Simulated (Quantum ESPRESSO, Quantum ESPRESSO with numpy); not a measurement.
```cif
data_bn
_symmetry_space_group_name_H-M 'P6_3mc'
_symmetry_Int_Tables_number 186
_cell_length_a 2.5478
_cell_length_b 2.5478
_cell_length_c 12.5354
_cell_angle_alpha 90.000
_cell_angle_beta 90.000
_cell_angle_gamma 120.000
_cell_volume 70.47
loop_
_atom_site_label
_atom_site_type_symbol
_atom_site_symmetry_multiplicity
_atom_site_Wyckoff_symbol
_atom_site_fract_x
_atom_site_fract_y
_atom_site_fract_z
_atom_site_occupancy
B1 B 2 a 0.00000 0.00000 0.99972 1
B2 B 2 b 0.33333 0.66667 0.16712 1
B3 B 2 b 0.66667 0.33333 0.33323 1
N1 N 2 a 0.00000 0.00000 0.12537 1
N2 N 2 b 0.33333 0.66667 0.29170 1
N3 N 2 b 0.66667 0.33333 0.45786 1
_calc_subject 'Band extrema and thermoelectric coefficients of BN (6H polytype, cell built by hand)'
_calc_method 'DFT PBEsol, scalar-relativistic, plane waves, GBRV ultrasoft pseudopotentials'
_calc_program 'Quantum ESPRESSO 7.5 and Quantum ESPRESSO with numpy post-processing'
_calc_settings_of_one_run 'cutoff 45 Ry, 9×9×2 k-mesh, fixed occupations, SCF threshold 1.00e-11 Ry'
_calc_cost '6 runs, 3.6 min in all on 4 MPI ranks of Arm Neoverse V2, shared host (the runs of this entry)'
_calc_notes 'Semilocal functionals usually give gaps that are too small, and light masses that are too light along with them. The cell was built by hand with ideal stacking and relaxed free-standing, without a substrate.'
_calc_gap '5.037 eV, indirect'
_calc_valence_band_maximum 'Γ'
_calc_conduction_band_minimum 'M'
_calc_electron_masses_m '0.339, 0.893, 1.81'
_calc_electron_valleys '3'
_calc_hole_masses_along_100_from_the_top_branch_down_m '1.53, 0.352, 1.29'
_calc_hole_masses_along_001_from_the_top_branch_down_m '1.25, 1.25, 0.239'
_calc_seebeck_coefficient_at_300_k_n_type_1e19_cm_minus3_x_y_z '-352, -352, -365 µV/K'
_calc_seebeck_coefficient_at_300_k_p_type_1e19_cm_minus3_x_y_z '354, 354, 375 µV/K'
```

[Launcher and loader lines and one remark on files are left out of these logs.]

[Logs are printed without paths, hosts, clocks, repeated set-up lines and the standing remarks that a program may print on its own settings, such as how far it seeks lower states.]

[Hosts, paths, dates, database ids (printed as entryN), source tags and the programs' standing remarks are cut or masked in the printed files.]
